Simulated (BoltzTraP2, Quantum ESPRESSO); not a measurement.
# Band extrema and thermoelectric coefficients of HfO2 (invented, started as CdI2), part 7 of 7

Wanted: the gap, valleys, effective masses and constant-relaxation-time transport of HfO2 (invented, started as CdI2).

Quantum ESPRESSO 7.5; DFT PBEsol, scalar-relativistic, plane waves, PseudoDojo norm-conserving pseudopotentials.

So far, hole density-of-states mass at 300 K (m_e): step 10 (Boltzmann transport at constant relaxation time) 10.2.

## (11) The same bands in BoltzTraP2

BoltzTraP2 reads the same dense bands, as an independent check.

This step: DFT PBEsol, scalar-relativistic, plane waves, PseudoDojo norm-conserving pseudopotentials; rigid bands, constant relaxation time (BoltzTraP2 26.3.1).

Command:

```bash
$ btp2 -vv -n 4 interpolate -m 8 -e -0.2 -E 0.2 x.save
$ btp2 -vv -n 4 integrate interpolation.bt2 300:1000:300
```

Numbers of over 12 decimals in the logs are rounded to 6 here.

Output:

```text
[... loader messages cut ...]
INFO    │ successfully loaded a Quantum ESPRESSO calculation
INFO    │ Fermi energy: 0.216995
INFO    │ Number of independent second-order linear response tensors: 2
INFO    │ Nvalence (before BANDANA) = 24
INFO    │ BANDANA output
INFO    │ 6 0.049581 0.105545 True
INFO    │ 7 0.077751 0.119097 True
INFO    │ 8 0.083265 0.157953 True
INFO    │ 9 0.143899 0.204810 True
INFO    │ 10 0.162740 0.207228 True
INFO    │ 11 0.188450 0.216995 True
INFO    │ 12 0.394260 0.427617 True
INFO    │ 13 0.408199 0.459423 True
INFO    │ 14 0.414038 0.487217 True
INFO    │ Nvalence (after BANDANA chops off low and high lying bands) = 12.0
INFO    │ there are 330 irreducible k points in the input
INFO    │ 2640 irreducible k points have been requested
INFO    │ 12 unique rotations
INFO    │ 31680 total k points in the sphere
INFO    │ 2796 irreducible k points have been generated
INFO    │ the interpolation took 0.433 s
INFO    │ about to save the results to <dir>
INFO    │ saving the results took 0.109 s
INFO    │ successfully loaded a BT2 calculation
INFO    │ Fermi energy: 0.216995
INFO    │ sucessfully loaded interpolation.bt2
INFO    │ rebuilding the bands took 0.301 s
INFO    │ computing the DOS took 0.268 s
INFO    │ smoothing the DOS took 0.000587 s
INFO    │ Temperatures: [300. 600. 900.]
INFO    │ Fermi level from DFT: 0.216995
INFO    │ Refined Fermi level: 0.305699
INFO    │ Intrinsic chemical potential for each T: [0.30569939 0.30569939 0.30569939]
INFO    │ Chemical potentials: [0.07603031 0.07650532 0.07698034 0.07745535 0.07793037 0.07840538
INFO    │  ...
INFO    │ computing the FD moments took 0.223 s
INFO    │ trace output file: interpolation.trace
INFO    │ conductivity/seebeck output file: interpolation.condtens
INFO    │ Hall coefficient output file: interpolation.halltens
INFO    │ JSON output file: interpolation.btj
```

Wall time 4.4 s (4 threads of Arm Neoverse V2, shared host); peak memory 0.39 GiB.

Resolved: 1.6 or more steps of the interpolation mesh to the thermal or Fermi wavevector, and some 400 points in the thermal shell; interpolated between the rows of .condtens and .halltens to the stated doping; y agrees with x. Transport, by row:

| T (K) | doping (cm^-3, + holes) | mu - E_VBM (eV) | S x (uV/K) | S z (uV/K) | sigma/tau x (1/(Ω m s)) | sigma/tau z (1/(Ω m s)) | kappa_e/tau x (W/(m K s)) | kappa_e/tau z (W/(m K s)) | R_H xyz, B along z (cm³/C) | resolved by the mesh |
| --- | --- | --- | --- | --- | --- | --- | --- | --- | --- | --- |
| 300 | -1.00e21 | 4.875 | -152.1 | -154.2 | 1.71e19 | 7.56e18 | 1.16e14 | 4.92e13 | -0.00397 | yes |
| 300 | -3.00e20 | 4.827 | -231.7 | -235.6 | 5.27e18 | 2.28e18 | 3.47e13 | 1.49e13 | -0.0147 | yes |
| 300 | -1.00e20 | 4.793 | -318.1 | -322.3 | 1.78e18 | 7.65e17 | 1.14e13 | 4.92e12 | -0.0454 | yes |
| 300 | -3.00e19 | 4.76 | -418.9 | -423.1 | 5.35e17 | 2.30e17 | 3.41e12 | 1.47e12 | -0.153 | yes |
| 300 | -1.00e19 | 4.731 | -512.7 | -516.9 | 1.79e17 | 7.66e16 | 1.13e12 | 4.88e11 | -0.46 | yes |
| 300 | -1.00e18 | 4.671 | -710.6 | -714.8 | 1.79e16 | 7.67e15 | 1.12e11 | 4.86e10 | -4.61 | yes |
| 300 | 1.00e18 | 0.1735 | 797.1 | 789.9 | 1.40e16 | 5.26e15 | 7.53e10 | 2.50e10 | 4.37 | yes |
| 300 | 1.00e19 | 0.1139 | 598.9 | 591.7 | 1.40e17 | 5.26e16 | 7.57e11 | 2.51e11 | 0.436 | yes |
| 300 | 3.00e19 | 0.0853 | 504.6 | 497.2 | 4.19e17 | 1.58e17 | 2.27e12 | 7.54e11 | 0.145 | yes |
| 300 | 1.00e20 | 0.0534 | 401.8 | 394.3 | 1.40e18 | 5.24e17 | 7.56e12 | 2.51e12 | 0.0433 | yes |
| 300 | 3.00e20 | 0.0231 | 309.7 | 301.7 | 4.16e18 | 1.56e18 | 2.26e13 | 7.46e12 | 0.0142 | yes |
| 300 | 1.00e21 | -0.0146 | 213.6 | 203.9 | 1.36e19 | 5.06e18 | 7.43e13 | 2.43e13 | 0.00402 | yes |
| 600 | -1.00e21 | 4.833 | -242.2 | -231.3 | 1.62e19 | 6.89e18 | 1.89e14 | 6.63e13 | -0.00266 | yes |
| 600 | -3.00e20 | 4.761 | -338.3 | -329.4 | 4.92e18 | 2.10e18 | 5.79e13 | 2.05e13 | -0.01 | yes |
| 600 | -1.00e20 | 4.701 | -430.4 | -422.2 | 1.65e18 | 7.05e17 | 1.94e13 | 6.92e12 | -0.031 | yes |
| 600 | -3.00e19 | 4.638 | -533.3 | -525.2 | 4.95e17 | 2.12e17 | 5.83e12 | 2.08e12 | -0.105 | yes |
| 600 | -1.00e19 | 4.58 | -627.7 | -619.7 | 1.65e17 | 7.07e16 | 1.94e12 | 6.95e11 | -0.315 | yes |
| 600 | -1.00e18 | 4.461 | -825.8 | -818 | 1.65e16 | 7.07e15 | 1.93e11 | 6.94e10 | -3.15 | yes |
| 600 | 1.00e18 | 0.4045 | 873.5 | 859 | 1.26e16 | 4.30e15 | 1.01e11 | 3.10e10 | 3.34 | yes |
| 600 | 1.00e19 | 0.2853 | 675.2 | 660.6 | 1.26e17 | 4.30e16 | 1.01e12 | 3.11e11 | 0.334 | yes |
| 600 | 3.00e19 | 0.2284 | 580.5 | 566 | 3.77e17 | 1.29e17 | 3.04e12 | 9.34e11 | 0.111 | yes |
| 600 | 1.00e20 | 0.1657 | 476.9 | 462.3 | 1.26e18 | 4.28e17 | 1.01e13 | 3.11e12 | 0.0332 | yes |
| 600 | 3.00e20 | 0.1075 | 382.6 | 367.9 | 3.76e18 | 1.28e18 | 3.04e13 | 9.33e12 | 0.011 | yes |
| 600 | 1.00e21 | 0.0405 | 279.9 | 265 | 1.24e19 | 4.17e18 | 1.01e14 | 3.10e13 | 0.00317 | yes |
| 900 | -1.00e21 | 4.771 | -290.5 | -268.6 | 1.51e19 | 5.98e18 | 2.14e14 | 6.28e13 | -0.00144 | yes |
| 900 | -3.00e20 | 4.671 | -391.4 | -370.7 | 4.58e18 | 1.83e18 | 6.52e13 | 1.93e13 | -0.0056 | yes |
| 900 | -1.00e20 | 4.584 | -485.1 | -464.8 | 1.53e18 | 6.13e17 | 2.19e13 | 6.50e12 | -0.0175 | yes |
| 900 | -3.00e19 | 4.489 | -588.6 | -568.4 | 4.60e17 | 1.84e17 | 6.57e12 | 1.95e12 | -0.0592 | yes |
| 900 | -1.00e19 | 4.404 | -683.1 | -663 | 1.54e17 | 6.15e16 | 2.19e12 | 6.52e11 | -0.178 | yes |
| 900 | -1.00e18 | 4.225 | -881.4 | -861.3 | 1.54e16 | 6.15e15 | 2.18e11 | 6.51e10 | -1.79 | yes |
| 900 | 1.00e18 | 0.6516 | 903.5 | 890.1 | 1.15e16 | 3.67e15 | 1.12e11 | 3.34e10 | 2.84 | yes |
| 900 | 1.00e19 | 0.473 | 705.2 | 691.7 | 1.15e17 | 3.67e16 | 1.13e12 | 3.35e11 | 0.284 | yes |
| 900 | 3.00e19 | 0.3876 | 610.5 | 597.1 | 3.45e17 | 1.10e17 | 3.38e12 | 1.01e12 | 0.0947 | yes |
| 900 | 1.00e20 | 0.2938 | 506.8 | 493.3 | 1.15e18 | 3.66e17 | 1.13e13 | 3.35e12 | 0.0283 | yes |
| 900 | 3.00e20 | 0.2073 | 412.1 | 398.7 | 3.44e18 | 1.09e18 | 3.39e13 | 1.01e13 | 0.00938 | yes |
| 900 | 1.00e21 | 0.1096 | 308.2 | 294.9 | 1.14e19 | 3.58e18 | 1.13e14 | 3.35e13 | 0.00274 | yes |

Where its mesh resolves the carriers it lies within 2 µV/K of the own sums, in the mean over directions.

## (12) What came out

```json
{
 "gap": "4.817 eV, indirect",
 "valence-band maximum": "Γ–K at 0.43",
 "conduction-band minimum": "M",
 "electron masses (mₑ)": "1.06, 1.86, 5.23",
 "electron valleys": "3",
 "hole masses (mₑ)": "1.4, 2.34, 5.3",
 "hole valleys": "6",
 "Seebeck coefficient at 300 K, n-type 1e19 cm⁻³ (x, y, z)": "-513, -513, -516 µV/K",
 "Seebeck coefficient at 300 K, p-type 1e19 cm⁻³ (x, y, z)": "600, 600, 593 µV/K"
}
```

**Reading.** HfO2 (invented, started as CdI2) has an indirect gap of 4.82 eV at this level, from Γ–K at 0.43 to M, with conductivity masses of 1.8 mₑ (from the curvature) for electrons and 2.2 mₑ for holes. The conduction valley is strongly anisotropic: its heaviest mass is 4.9 times its lightest. A second conduction valley lies only 0.064 eV higher, within a few kT at 300 K, so it holds a share of the electrons that grows with its mass, and the mass of the lowest valley alone does not describe them. At 1e20 cm⁻³ and 300 K the power factor over τ is larger for holes, by a factor of 1.2; equal relaxation times are assumed, which favours heavy bands. BoltzTraP2 and the finer own interpolation differ by 0 µV/K in the median over 36 shared points, 1 at most. Between 1e17 and 1e18 cm⁻³ the Seebeck coefficient of holes falls by 198 µV/K, the (k/e) ln 10 = 198 µV/K a decade of a non-degenerate gas. The order of the valleys is fragile: by their volume potentials in PBEsol the K valley drops below the M valley at a volume change of about +1.2 %. Semilocal functionals usually give gaps that are too small, and light masses that are too light along with them. Spin–orbit coupling is left out, which can shift and split bands of the heavier elements. The structure was built on a prototype and is not known to exist; its stability against other structures was not tested.

[Launcher and loader lines and one remark on files are left out of these logs.]

[Logs are printed without paths, hosts, clocks, repeated set-up lines and the standing remarks that a program may print on its own settings, such as how far it seeks lower states.]

[Hosts, paths, dates, database ids (printed as entryN), source tags and the programs' standing remarks are cut or masked in the printed files.]
